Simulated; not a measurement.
# Dielectric response of RbCl (001) films, part 2 of 5

How well do thin rocksalt RbCl (001) films screen a perpendicular field?

Plane-wave DFT, PBE, built-in PAW (set soft_1); PAW set soft_1 (the session's first sound run).

So far. Step 2 (Relaxing the film, 6 atoms, units 3): The gap is 4.76 eV, with the valence edge 6.01 eV and the conduction edge 1.25 eV under the upper vacuum level. Step 3 (Single point on the relaxed film, 6 atoms, units 3): The gap is 4.76 eV, with the valence edge 6.01 eV and the conduction edge 1.25 eV under the upper vacuum level.

**4. Atoms held, 6 atoms, units 3, field 0.05 V/Å**

A sawtooth potential applies the field, turning back in the middle of the vacuum. With the dipole correction the typed value is the field outside the slab. The induced dipole is small, so the SCF threshold is tight.

File input.yaml:

```yaml
crystal:
  lattice:
    - [4.65276262, 0.0, 0.0]
    - [0.0, 4.65276262, 0.0]
    - [0.0, 0.0, 24.58]
  atoms:
    - { symbol: Rb, position: [0.5, 0.5, 0.3643817579] }
    - { symbol: Cl, position: [0.0, 0.0, 0.3635260552] }
    - { symbol: Rb, position: [0.0, 0.0, 0.5000000032] }
    - { symbol: Cl, position: [0.5, 0.5, 0.4999999964] }
    - { symbol: Rb, position: [0.5, 0.5, 0.6356182454] }
    - { symbol: Cl, position: [0.0, 0.0, 0.6364739419] }
kpoints:
  mp_grid: { grid: [6, 6, 1] }
hamiltonian:
  xc: pbe
  pseudopotentials: { kind: paw, paw: { folder: soft_1 } }
scf:
  occupations: { method: fixed }
  convergence: { dr2_threshold: 1.0e-10 }
efield:
  axis: 3
  dipole_correction: true
  ramp_position: 0.97
  ramp_width: 0.06
  amplitude: 0.05
output:
  write_potential: true
  write_density: true
  volumetric_format: npy
```

Command:

```console
$ dft run input.yaml --threads 4 --pin off --max-ram 8192MiB --backend cpu --events-out ev --progress --plain --runs-dir out
```

Numbers of over 12 decimals in the logs are rounded to 6 here.

Output:

```text
[...]
Crystal: 6 atoms, lattice volume = 532.113 Å³
Basis set: ecut = 420 eV, 10395 PW (Γ)
Bands: 30, of which v1, the nominal top of the filled ones, is band 24 counted from 1 (23 counted from 0)
Symmetry: 8 space group operations
k-points: 10 of 36
[...]
SCF iter   1: F=—  HF=-13053.685547 eV  |F-HF|=—  |Δ(HF+E_count)|=         —  Δρ=1.74e-2  dr2=4.61e0  ethr=3.10e-3  p=0.059 e·Å  D=2.01e-2 V/Å  ΔV_dip=-0.49 eV  dr2_dipole=4.65e-4  V_vac-E_F(+/−)=9.97/9.35 eV  ⟨swp⟩=6.0  Hψ=1185  notcnv=0  defer=34
[...]
SCF iter  11: F=-13052.065578 eV  HF=-13052.065578 eV  |F-HF|=1.09e-11  |Δ(HF+E_count)|=  2.96e-10  Δρ=1.23e-7  dr2=4.29e-11  ethr=1.00e-12  p=0.035 e·Å  D=1.19e-2 V/Å  ΔV_dip=-0.29 eV  dr2_dipole=2.03e-14  V_vac-E_F(+/−)=6.34/5.51 eV  ⟨swp⟩=13.5  Hψ=1534  notcnv=0
SCF 1 converged in 11 iterations: F = -13052.065578 eV  dr2 = 4.29e-11
[...]
SCF converged after 11 iterations
[...]
Free energy (F): -13052.065578 eV
[...]
Internal energy: -13052.065578 eV  (E = F + TS)
E sigma→0 (E₀):  -13052.065578 eV
Fermi energy:    -3.070105 eV
Dipole field:    D = 0.011866 V/Å  (p = 0.034893 e·Å, saw-weighted, corrected)
Work function:   not extracted (applied field tilts the vacuum); planar V_es + V_field profile in the machine report
[...]
--- Band table (eV; the first three rows and the last of 10) ---
  k-point 0: bands = [... 20 lower, -3.2121, -3.2121, -3.0701, -3.0701, 1.5895, 2.0005, 2.6680, 3.1419, ... 2 higher]
  k-point 1: bands = [... 20 lower, -3.2837, -3.2443, -3.2054, -3.1411, 1.8945, 2.2590, 2.9150, 3.4018, ... 2 higher]
  k-point 2: bands = [... 20 lower, -3.4214, -3.3918, -3.2777, -3.2228, 2.5897, 2.9113, 3.5821, 3.9625, ... 2 higher]
  k-point 9: bands = [... 20 lower, -3.3567, -3.2368, -3.2368, -3.1502, 3.2604, 3.2604, 4.1145, 4.1145, ... 2 higher]
```

Wall time 5.3 s (4 threads of Arm Neoverse V1, shared host); peak memory 0.73 GiB.

Numbers from this step:

| Quantity | Value |
| --- | --- |
| gap on the k-mesh | 4.660 eV |
| dipole along the normal | 0.03489 e·Å |

The dipole is 0.0349 e·Å, and the gap on the mesh 4.660 eV.

**5. Atoms held, 6 atoms, units 3, field -0.05 V/Å**

input.yaml, as its differences from that of step 4:

```diff
@@ -25,3 +25,3 @@
   ramp_width: 0.06
-  amplitude: 0.05
+  amplitude: -0.05
 output:
```

Output:

```text
[...]
Crystal: 6 atoms, lattice volume = 532.113 Å³
Basis set: ecut = 420 eV, 10395 PW (Γ)
Bands: 30, of which v1, the nominal top of the filled ones, is band 24 counted from 1 (23 counted from 0)
Symmetry: 8 space group operations
k-points: 10 of 36
[...]
k-point 0: bands = [... 20 lower, -3.2121, -3.2121, -3.0701, -3.0701, 1.5895, 2.0005, 2.6680, 3.1419, ... 2 higher]
  k-point 1: bands = [... 20 lower, -3.2837, -3.2443, -3.2054, -3.1411, 1.8945, 2.2590, 2.9150, 3.4018, ... 2 higher]
  k-point 2: bands = [... 20 lower, -3.4214, -3.3918, -3.2777, -3.2228, 2.5897, 2.9113, 3.5821, 3.9625, ... 2 higher]
  k-point 9: bands = [... 20 lower, -3.3567, -3.2368, -3.2368, -3.1502, 3.2604, 3.2604, 4.1145, 4.1145, ... 2 higher]
[key lines of the parts left out:]
SCF converged after 11 iterations
Free energy (F): -13052.065578 eV
Fermi energy:    -3.070104 eV
Dipole field:    D = -0.011866 V/Å  (p = -0.034893 e·Å, saw-weighted, corrected)
```

Run time: 5.9 s. Hardware: 4 threads; peak memory 0.73 GiB; 21 s of CPU time.

The dipole is -0.0349 e·Å, and the gap on the mesh 4.660 eV.

**6. Response with the atoms held, 6 atoms, units 3**

This step: plane-wave DFT, PBE, built-in PAW (set soft_1); response to a field along the normal, atoms held; PAW set soft_1.

The two fields give this film's response with the atoms held: the electronic part.

Numbers from this step:

```
equivalent conductor thickness p/(ε₀AE) : 5.833 Å
distance between the outer atoms        : 6.709 Å
thickness                               : 9.87 Å
```

Local field over the applied field, running mean. From the potentials at -0.05 and 0.05 V/Å; running mean over 3.29 Å, taken twice. The local field over applied field by z:

```tsv
z (Å)	local field over applied field
4.0	0.991
4.5	0.989
5.0	0.974
5.5	0.943
6.0	0.893
6.5	0.826
7.0	0.748
7.5	0.666
8.0	0.588
8.5	0.523
9.0	0.475
9.5	0.446
10.0	0.433
10.5	0.429
11.0	0.428
11.5	0.428
12.0	0.429
12.5	0.429
13.0	0.429
13.5	0.428
14.0	0.429
14.5	0.432
15.0	0.443
15.5	0.469
16.0	0.514
16.5	0.577
17.0	0.653
17.5	0.735
18.0	0.814
18.5	0.883
19.0	0.936
19.5	0.970
20.0	0.988
20.5	0.994
```

Electrons, planar mean, per unit field. Induced electron density against z:

```tsv
z (Å)	induced electron density (e/Å³ per V/Å)
4	1.9e-6
5	1.8e-5
6	1.5e-4
7	0.00101
8	0.00353
9	2.2e-5
10	-0.00299
11	0.00193
12	7.4e-4
13	-0.00311
14	2.3e-4
15	0.00281
16	-0.00115
17	-0.00252
18	-4.7e-4
19	-6.4e-5
20	-7.2e-6
```

By hand: between -0.05 and 0.05 V/Å the dipole changes by 0.06979 e·Å, a slope of 0.6979 e·Å²/V. A perfect conductor of thickness t has p = ε₀AEt, so t = 180.95 × 0.6979 / 21.648 = 5.83 Å (e/ε₀ = 180.95 V·Å, A in Å²).

The induced dipole is that of a conductor 5.83 Å thick.

**7. Field on, atoms free, 6 atoms, field 0.05 V/Å**

This step: plane-wave DFT, PBE, built-in PAW (set soft_1); PAW set soft_1.

Now the atoms may follow the field. A weak field makes forces of meV/Å to tens of meV/Å, so the force tolerance is set well below the usual one.

input.yaml, as its differences from that of step 5:

```diff
@@ -25,3 +25,6 @@
   ramp_width: 0.06
-  amplitude: -0.05
+  amplitude: 0.05
+relax:
+  f_tol: 0.0006
+  max_steps: 70
 output:
```

Output:

```text
[...]
Crystal: 6 atoms, lattice volume = 532.113 Å³
Basis set: ecut = 420 eV, 10395 PW (Γ), exchange–correlation on 64×64×360 points (8 copies of the dense FFT grid, shifted against one another)
Bands: 30, of which v1, the nominal top of the filled ones, is band 24 counted from 1 (23 counted from 0)
Symmetry: 8 space group operations
k-points: 10 of 36
[...]
SCF iter   1: F=—  HF=-13053.685507 eV  |F-HF|=—  |Δ(HF+E_count)|=         —  Δρ=1.74e-2  dr2=4.61e0  ethr=3.10e-3  p=0.059 e·Å  D=2.01e-2 V/Å  ΔV_dip=-0.49 eV  dr2_dipole=4.65e-4  V_vac-E_F(+/−)=9.97/9.35 eV  ⟨swp⟩=6.0  Hψ=1185  notcnv=0  defer=34
[...]
SCF iter  11: F=-13052.065544 eV  HF=-13052.065544 eV  |F-HF|=1.09e-11  |Δ(HF+E_count)|=  3.27e-10  Δρ=1.26e-7  dr2=4.56e-11  ethr=1.00e-12  p=0.035 e·Å  D=1.19e-2 V/Å  ΔV_dip=-0.29 eV  dr2_dipole=1.80e-14  V_vac-E_F(+/−)=6.34/5.51 eV  ⟨swp⟩=7.7  Hψ=1643  notcnv=0
SCF 1 converged in 11 iterations: F = -13052.065544 eV  dr2 = 4.56e-11
[...]
relax step   1: F+E_penalty+E_count = -13052.06554375 eV  Δ(F+E_penalty+E_count) = +0.000e0 eV  max|allowed force component| = 2.501e-2 eV/Å  Δτ_max = 0.0000 Å  (11 SCF iters, accepted)
[...]
SCF iter   7: F=-13052.066063 eV  HF=-13052.066063 eV  |F-HF|=4.37e-11  |Δ(HF+E_count)|=  9.75e-10  Δρ=1.15e-7  dr2=6.93e-11  ethr=1.00e-12  p=0.053 e·Å  D=1.79e-2 V/Å  ΔV_dip=-0.44 eV  dr2_dipole=1.19e-11  V_vac-E_F(+/−)=6.30/5.62 eV  ⟨swp⟩=7.6  Hψ=1730  notcnv=0
SCF 2 converged in 7 iterations: F = -13052.066063 eV  dr2 = 6.93e-11
relax step   2: F+E_penalty+E_count = -13052.06606264 eV  Δ(F+E_penalty+E_count) = -5.189e-4 eV  max|allowed force component| = 1.043e-2 eV/Å  Δτ_max = 0.0093 Å  (7 SCF iters, accepted)
SCF iter   1: F=—  HF=-13052.066017 eV  |F-HF|=—  |Δ(HF+E_count)|=         —  Δρ=2.89e-5  dr2=4.27e-5  ethr=5.29e-7  p=0.053 e·Å  D=1.79e-2 V/Å  ΔV_dip=-0.44 eV  dr2_dipole=1.93e-5  V_vac-E_F(+/−)=6.30/5.62 eV  ⟨swp⟩=2.3  Hψ=577  notcnv=0  defer=40
[...]
SCF iter   6: F=-13052.066096 eV  HF=-13052.066096 eV  |F-HF|=1.02e-10  |Δ(HF+E_count)|=   1.48e-9  Δρ=1.49e-7  dr2=9.60e-11  ethr=1.00e-12  p=0.057 e·Å  D=1.94e-2 V/Å  ΔV_dip=-0.48 eV  dr2_dipole=2.94e-12  V_vac-E_F(+/−)=6.30/5.65 eV  ⟨swp⟩=6.2  Hψ=1857  notcnv=0
SCF 3 converged in 6 iterations: F = -13052.066096 eV  dr2 = 9.60e-11
relax step   3: F+E_penalty+E_count = -13052.06609584 eV  Δ(F+E_penalty+E_count) = -3.320e-5 eV  max|allowed force component| = 6.525e-4 eV/Å  Δτ_max = 0.0033 Å  (6 SCF iters, accepted)
SCF iter   1: F=—  HF=-13052.066096 eV  |F-HF|=—  |Δ(HF+E_count)|=         —  Δρ=3.39e-6  dr2=3.09e-7  ethr=8.79e-9  p=0.057 e·Å  D=1.94e-2 V/Å  ΔV_dip=-0.48 eV  dr2_dipole=3.43e-9  V_vac-E_F(+/−)=6.30/5.65 eV  ⟨swp⟩=2.0  Hψ=537  notcnv=0  defer=28
[...]
SCF iter   4: F=-13052.066096 eV  HF=-13052.066096 eV  |F-HF|=6.91e-11  |Δ(HF+E_count)|=  3.44e-10  Δρ=1.69e-7  dr2=8.63e-11  ethr=1.00e-12  p=0.057 e·Å  D=1.94e-2 V/Å  ΔV_dip=-0.48 eV  dr2_dipole=1.47e-14  V_vac-E_F(+/−)=6.30/5.65 eV  ⟨swp⟩=6.1  Hψ=1879  notcnv=0
SCF 4 converged in 4 iterations: F = -13052.066096 eV  dr2 = 8.63e-11
relax step   4: F+E_penalty+E_count = -13052.06609601 eV  Δ(F+E_penalty+E_count) = -1.726e-7 eV  max|allowed force component| = 1.044e-4 eV/Å  Δτ_max = 0.0003 Å  (4 SCF iters, accepted)
NSCF: frozen V_eff on 10 k-points
[...]
SCF converged after 4 iterations
[...]
Free energy (F): -13052.066096 eV
[...]
Internal energy: -13052.066096 eV  (E = F + TS)
E sigma→0 (E₀):  -13052.066096 eV
Fermi energy:    -3.121834 eV
Dipole field:    D = 0.019381 V/Å  (p = 0.056991 e·Å, saw-weighted, corrected)
Work function:   not extracted (applied field tilts the vacuum); planar V_es + V_field profile in the machine report
[...]
--- Forces (eV/Å), atoms counted from 1 ---
  atom   1  Rb    -0.00000000     0.00000000    -0.00009801
  atom   2  Cl     0.00000000     0.00000000    -0.00009239
  atom   3  Rb     0.00000000     0.00000000     0.00007255
  atom   4  Cl     0.00000000     0.00000000     0.00010430
  atom   5  Rb    -0.00000000     0.00000000    -0.00001132
  atom   6  Cl    -0.00000000     0.00000000     0.00002430
  max |Σ_I F_I| component: 5.65e-7 eV/Å
--- Band table (eV; the first three rows and the last of 10) ---
  k-point 0: bands = [... 20 lower, -3.1610, -3.1610, -3.1218, -3.1218, 1.6162, 1.9825, 2.6918, 3.1472, ... 2 higher]
  k-point 1: bands = [... 20 lower, -3.2964, -3.2319, -3.2291, -3.1933, 1.9317, 2.2292, 2.9413, 3.4435, ... 2 higher]
  k-point 2: bands = [... 20 lower, -3.3683, -3.3644, -3.3306, -3.2527, 2.6515, 2.8534, 3.6126, 4.0043, ... 2 higher]
  k-point 9: bands = [... 20 lower, -3.3297, -3.2812, -3.2812, -3.1769, 3.2648, 3.2648, 4.1160, 4.1160, ... 2 higher]
--- Relaxed structure (4 steps of the walk, 4 accepted, 0 SCFs on fresh bases) ---
  F+E_penalty+E_count = -13052.06609601 eV   max|allowed force component| = 1.044e-4 eV/Å
  atoms:
    - { symbol: Rb, position: [0.5, 0.5, 0.364761] }
    - { symbol: Cl, position: [0, 0.0, 0.363091] }
    - { symbol: Rb, position: [0, 0.0, 0.500122] }
    - { symbol: Cl, position: [0.5, 0.5, 0.499919] }
    - { symbol: Rb, position: [0.5, 0.5, 0.636037] }
    - { symbol: Cl, position: [0, 0.0, 0.636070] }
```

Run time: 12 s. Hardware: 4 threads; peak memory 0.72 GiB; 47 s of CPU time.

Relaxation path:

```tsv
step	energy less that of the first step (eV)	largest force component (eV/Å)
1	0.0000	0.0250
2	-0.0005	0.0104
3	-0.0006	0.0007
4	-0.0006	0.0001
```

Forces are held to the 8 operations that the run works with; a distortion that breaks them can't arise in this run.

The atoms that moved most (Å):

```tsv
atom	dx	dy	dz	length
Cl2	0.000	0.000	-0.011	0.011
Rb5	0.000	0.000	0.010	0.010
Cl6	0.000	0.000	-0.010	0.010
Rb1	0.000	0.000	0.009	0.009
```

The relaxed structure:

```xyz
6
Lattice="4.6528 0.0000 0.0000 0.0000 4.6528 0.0000 0.0000 0.0000 24.5800" Properties=species:S:1:pos:R:3
Rb    2.3264    2.3264    8.9658
Cl    0.0000    0.0000    8.9248
Rb    0.0000    0.0000   12.2930
Cl    2.3264    2.3264   12.2880
Rb    2.3264    2.3264   15.6338
Cl    0.0000    0.0000   15.6346
```

This step gave:

```
gap on the k-mesh       : 4.738 eV
dipole along the normal : 0.05699 e·Å
```

The relaxation took 4 steps and lowered the energy by 5.5e-4 eV; the largest force on the free atoms ends at 1.0e-4 eV/Å.

The dipole is 0.0570 e·Å, and the gap on the mesh 4.738 eV.

**8. Relaxing in the field, 6 atoms, field -0.05 V/Å**

The opposite sign, again from the field-free geometry; the difference of the two cancels what relaxes without a field.

input.yaml, as its differences from that of step 7:

```diff
@@ -25,3 +25,3 @@
   ramp_width: 0.06
-  amplitude: 0.05
+  amplitude: -0.05
 relax:
```

Output:

```text
[...]
Crystal: 6 atoms, lattice volume = 532.113 Å³
Basis set: ecut = 420 eV, 10395 PW (Γ), exchange–correlation on 64×64×360 points (8 copies of the dense FFT grid, shifted against one another)
Bands: 30, of which v1, the nominal top of the filled ones, is band 24 counted from 1 (23 counted from 0)
Symmetry: 8 space group operations
k-points: 10 of 36
[...]
--- Relaxed structure (4 steps of the walk, 4 accepted, 0 SCFs on fresh bases) ---
  F+E_penalty+E_count = -13052.06609601 eV   max|allowed force component| = 1.044e-4 eV/Å
  atoms:
    - { symbol: Rb, position: [0.5, 0.5, 0.363963] }
    - { symbol: Cl, position: [0, 0.0, 0.363930] }
    - { symbol: Rb, position: [0, 0.0, 0.499878] }
    - { symbol: Cl, position: [0.5, 0.5, 0.500081] }
    - { symbol: Rb, position: [0.5, 0.5, 0.635239] }
    - { symbol: Cl, position: [0, 0.0, 0.636909] }
[key lines of the parts left out:]
SCF converged after 4 iterations
Free energy (F): -13052.066096 eV
Fermi energy:    -3.121834 eV
Dipole field:    D = -0.019381 V/Å  (p = -0.056991 e·Å, saw-weighted, corrected)
```

Wall time 12 s (4 threads); peak memory 0.72 GiB; 47 s of CPU time.

Relaxation path:

```tsv
step	energy less that of the first step (eV)	largest force component (eV/Å)
1	0.0000	0.0250
2	-0.0005	0.0104
3	-0.0006	0.0007
4	-0.0006	0.0001
```

The run keeps the 8 symmetry operations that it works with, so distortions that break them were not tested.

The atoms that moved most (Å):

```tsv
atom	dx	dy	dz	length
Cl6	0.000	0.000	0.011	0.011
Rb1	0.000	0.000	-0.010	0.010
Cl2	0.000	0.000	0.010	0.010
Rb5	0.000	0.000	-0.009	0.009
```

Final coordinates:

```xyz
6
Lattice="4.6528 0.0000 0.0000 0.0000 4.6528 0.0000 0.0000 0.0000 24.5800" Properties=species:S:1:pos:R:3
Rb    2.3264    2.3264    8.9462
Cl    0.0000    0.0000    8.9454
Rb    0.0000    0.0000   12.2870
Cl    2.3264    2.3264   12.2920
Rb    2.3264    2.3264   15.6142
Cl    0.0000    0.0000   15.6552
```

The relaxation took 4 steps and lowered the energy by 5.5e-4 eV; the largest force on the free atoms ends at 1.0e-4 eV/Å.

The dipole is -0.0570 e·Å, and the gap on the mesh 4.738 eV.

**9. Response with the atoms relaxed, 6 atoms, units 3**

This step: plane-wave DFT, PBE, built-in PAW (set soft_1); response to a field along the normal, atoms relaxed; PAW set soft_1.

The two relaxed runs give the static response.

Numbers from this step:

| Quantity | Value |
| --- | --- |
| equivalent conductor thickness p/(ε₀AE) | 9.527 Å |
| distance between the outer atoms | 6.710 Å |

Local field over the applied field, running mean. From the potentials at -0.05 and 0.05 V/Å; running mean over 3.29 Å, taken twice. Local field over applied field against z:

```tsv
z (Å)	local field over applied field
4.0	0.991
4.5	0.986
5.0	0.961
5.5	0.967
6.0	0.859
6.5	0.697
7.0	0.547
7.5	0.392
8.0	0.249
8.5	0.103
9.0	-0.0495
9.5	0.0189
10.0	0.0558
10.5	0.106
11.0	0.160
11.5	0.202
12.0	0.280
12.5	0.294
13.0	0.208
13.5	0.168
14.0	0.114
14.5	0.0628
15.0	0.0295
15.5	-0.0476
16.0	0.0691
16.5	0.230
17.0	0.368
17.5	0.522
18.0	0.674
18.5	0.830
19.0	0.963
19.5	0.959
20.0	0.983
20.5	0.993
```

The induced dipole is that of a conductor 9.53 Å thick.

**10. Relaxation, 10 atoms, units 5**

This step: plane-wave DFT, PBE, built-in PAW (set soft_1); PAW set soft_1.

System of this step: RbCl (001), 5 units. The cell holds 10 atoms: 5 Rb and 5 Cl. Its edges and angles: a = 4.653 Å, b = 4.653 Å, c = 31.160 Å, α = 90.0°, β = 90.0°, γ = 90.0°. It derives from RbCl (rocksalt RbCl). Vacuum lies along c.

The next thickness, treated alike, so that differences show the interior and the faces cancel.

File input.yaml:

```yaml
crystal:
  lattice:
    - [4.65276262, 0.0, 0.0]
    - [0.0, 4.65276262, 0.0]
    - [0.0, 0.0, 31.16]
  atoms:
    - { symbol: Rb, position: [0.5, 0.5, 0.2888318357] }
    - { symbol: Cl, position: [0.0, 0.0, 0.2888318357] }
    - { symbol: Rb, position: [0.0, 0.0, 0.3944159178] }
    - { symbol: Cl, position: [0.5, 0.5, 0.3944159178] }
    - { symbol: Rb, position: [0.5, 0.5, 0.5] }
    - { symbol: Cl, position: [0.0, 0.0, 0.5] }
    - { symbol: Rb, position: [0.0, 0.0, 0.6055840822] }
    - { symbol: Cl, position: [0.5, 0.5, 0.6055840822] }
    - { symbol: Rb, position: [0.5, 0.5, 0.7111681643] }
    - { symbol: Cl, position: [0.0, 0.0, 0.7111681643] }
kpoints:
  mp_grid: { grid: [6, 6, 1] }
hamiltonian:
  xc: pbe
  pseudopotentials: { kind: paw, paw: { folder: soft_1 } }
scf:
  occupations: { method: fixed }
  convergence: { dr2_threshold: 1.0e-09 }
efield:
  axis: 3
  dipole_correction: true
  ramp_position: 0.97
  ramp_width: 0.06
relax:
  f_tol: 0.003
  max_steps: 100
output:
  write_potential: true
  write_density: true
  volumetric_format: npy
```

Output:

```text
[...]
Crystal: 10 atoms, lattice volume = 674.558 Å³
Basis set: ecut = 420 eV, 13161 PW (Γ), exchange–correlation on 64×64×432 points (8 copies of the dense FFT grid, shifted against one another)
Bands: 50, of which v1, the nominal top of the filled ones, is band 40 counted from 1 (39 counted from 0)
Symmetry: 8 space group operations
k-points: 10 of 36
[...]
- { symbol: Cl, position: [0.5, 0.5, 0.391760] }
    - { symbol: Rb, position: [0.5, 0.5, 0.500000] }
    - { symbol: Cl, position: [0, 0.0, 0.500000] }
    - { symbol: Rb, position: [3.506098010871116e-18, 0.0, 0.608279] }
    - { symbol: Cl, position: [0.5, 0.5, 0.608240] }
    - { symbol: Rb, position: [0.5, 0.5, 0.715128] }
    - { symbol: Cl, position: [6.028462322577052e-18, 0.0, 0.715801] }
[key lines of the parts left out:]
SCF converged after 7 iterations
Free energy (F): -21753.620296 eV
Fermi energy:    -2.236073 eV
Dipole field:    D = -0.000000 V/Å  (p = -0.000002 e·Å, saw-weighted, corrected)
Work function:   Φ+ = 6.0126 eV   Φ− = 6.0126 eV
```

It took 29 s on 4 threads; peak memory 1.1 GiB.

Step by step:

```tsv
step	energy less that of the first step (eV)	largest force component (eV/Å)
1	0.0000	0.0591
2	-0.0100	0.0240
3	-0.0135	0.0041
4	-0.0136	0.0007
```

The run keeps the 8 symmetry operations that it works with, so distortions that break them were not tested.

The atoms that moved most (Å):

```tsv
atom	dx	dy	dz	length
Cl10	0.000	0.000	0.144	0.144
Cl2	0.000	0.000	-0.144	0.144
Rb1	0.000	0.000	-0.123	0.123
Rb9	0.000	0.000	0.123	0.123
Rb3	0.000	0.000	-0.084	0.084
Rb7	0.000	0.000	0.084	0.084
Cl8	0.000	0.000	0.083	0.083
Cl4	0.000	0.000	-0.083	0.083
```

Final coordinates:

```cif
data_structure
_symmetry_space_group_name_H-M 'P 1'
_symmetry_Int_Tables_number 1
_cell_length_a 4.6528
_cell_length_b 4.6528
_cell_length_c 31.1600
_cell_angle_alpha 90.000
_cell_angle_beta 90.000
_cell_angle_gamma 90.000
_cell_volume 674.56
loop_
_atom_site_label
_atom_site_type_symbol
_atom_site_fract_x
_atom_site_fract_y
_atom_site_fract_z
_atom_site_occupancy
Rb1 Rb 0.50000 0.50000 0.28487 1
Cl2 Cl 0.00000 0.00000 0.28420 1
Rb3 Rb 0.00000 0.00000 0.39172 1
Cl4 Cl 0.50000 0.50000 0.39176 1
Rb5 Rb 0.50000 0.50000 0.50000 1
Cl6 Cl 0.00000 0.00000 0.50000 1
Rb7 Rb 0.00000 0.00000 0.60828 1
Cl8 Cl 0.50000 0.50000 0.60824 1
Rb9 Rb 0.50000 0.50000 0.71513 1
Cl10 Cl 0.00000 0.00000 0.71580 1
```

The relaxation took 4 steps and lowered the energy by 0.014 eV; the largest force on the free atoms ends at 7.1e-4 eV/Å.

The gap is 4.78 eV, with the valence edge 6.01 eV and the conduction edge 1.23 eV under the upper vacuum level.

(Continued in part 3 of 5.)

[Logs are printed without paths, hosts, clocks, repeated set-up lines and the standing remarks that a program may print on its own settings, such as how far it seeks lower states.]

[Hosts, paths, dates, database ids (printed as entryN), source tags and the programs' standing remarks are cut or masked in the printed files.]

[Maps of the electrostatic potential energy from the program leave out the sawtooth potential of an applied field or a dipole correction, so their vacuum need not be flat; planar profiles and work functions include it.]
